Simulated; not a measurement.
Computed results, one entry a study.

```xyz
10
Lattice="5.728 0.000 0.000 1.432 2.480 0.000 0.000 0.000 26.353" Properties=species:S:1:pos:R:3 subject="Simulated STM of Co monolayer on Al(111), started antiferromagnetic" method="plane-wave DFT, PBE, built-in PAW; Tersoff-Hamann images (and 1 further level or step)" program="unnamed code" settings_of_one_run="cutoff 420 eV, 12×24×1 k-mesh, Fermi-Dirac occupations, smearing width 0.05 eV, collinear spin, surface Co monolayer on Al(111), started antiferromagnetic, biases (-0.1, -0.5, -1, 0.1, 0.5, 1) V, heights (3, 5) Å, starting moments 0 0 0 0 0 0 0 0 3 -3 μB" cost="3 runs, 18 min in all on 2 threads of Arm Neoverse V2, shared host (the runs of this entry)" notes="In doubt: warnings of the run leave room for a lower electronic state, so energies may not be the lowest and differences between runs may mislead. The run is spin-polarised, with a total moment of 0.00 μB a cell (absolute 2.36). The program’s warnings: other magnetic order, slots ram shed and xc potential rough in thin density. Windows of 0.1 eV or less hold few states of the mesh, so their images are sensitive to sampling. The in-plane cell was held at the value typed in, not relaxed. The program flags that a lower electronic or magnetic state may exist in some of these runs, so differences between them are in doubt." work_function="4.51 eV" filled_states_sample_bias_minus_0p1_v_setpoint_the_mean_density_at_3_a="corrugation 0.064 Å, highest over Co" filled_states_sample_bias_minus_0p1_v_setpoint_the_mean_density_at_5_a="corrugation 0.0037 Å, too flat to name a site" filled_states_sample_bias_minus_0p5_v_setpoint_the_mean_density_at_3_a="corrugation 0.030 Å, highest over Co" filled_states_sample_bias_minus_0p5_v_setpoint_the_mean_density_at_5_a="corrugation 0.0037 Å, too flat to name a site" filled_states_sample_bias_minus_1_v_setpoint_the_mean_density_at_3_a="corrugation 0.017 Å, highest over Al" filled_states_sample_bias_minus_1_v_setpoint_the_mean_density_at_5_a="corrugation 0.0054 Å, too flat to name a site" empty_states_sample_bias_plus_0p1_v_setpoint_the_mean_density_at_3_a="corrugation 0.098 Å, highest over Co" empty_states_sample_bias_plus_0p1_v_setpoint_the_mean_density_at_5_a="corrugation 0.0083 Å, too flat to name a site" empty_states_sample_bias_plus_0p5_v_setpoint_the_mean_density_at_3_a="corrugation 0.081 Å, highest over Co" empty_states_sample_bias_plus_0p5_v_setpoint_the_mean_density_at_5_a="corrugation 0.0053 Å, too flat to name a site" empty_states_sample_bias_plus_1_v_setpoint_the_mean_density_at_3_a="corrugation 0.057 Å, highest over Co" empty_states_sample_bias_plus_1_v_setpoint_the_mean_density_at_5_a="corrugation 0.0029 Å, too flat to name a site"
Al    2.864    1.653    8.500
Al    5.728    1.653    8.500
Al    0.000    0.000   10.838
Al    2.864    0.000   10.838
Al    1.440    0.827   13.131
Al    4.304    0.827   13.131
Al    2.885    1.650   15.469
Al    5.748    1.650   15.469
Co    0.018   -0.003   17.202
Co    2.882   -0.003   17.202
```

[Logs are printed without paths, hosts, clocks, repeated set-up lines and the standing remarks that a program may print on its own settings, such as how far it seeks lower states.]

[Hosts, paths, dates, database ids (printed as entryN), source tags and the programs' standing remarks are cut or masked in the printed files.]
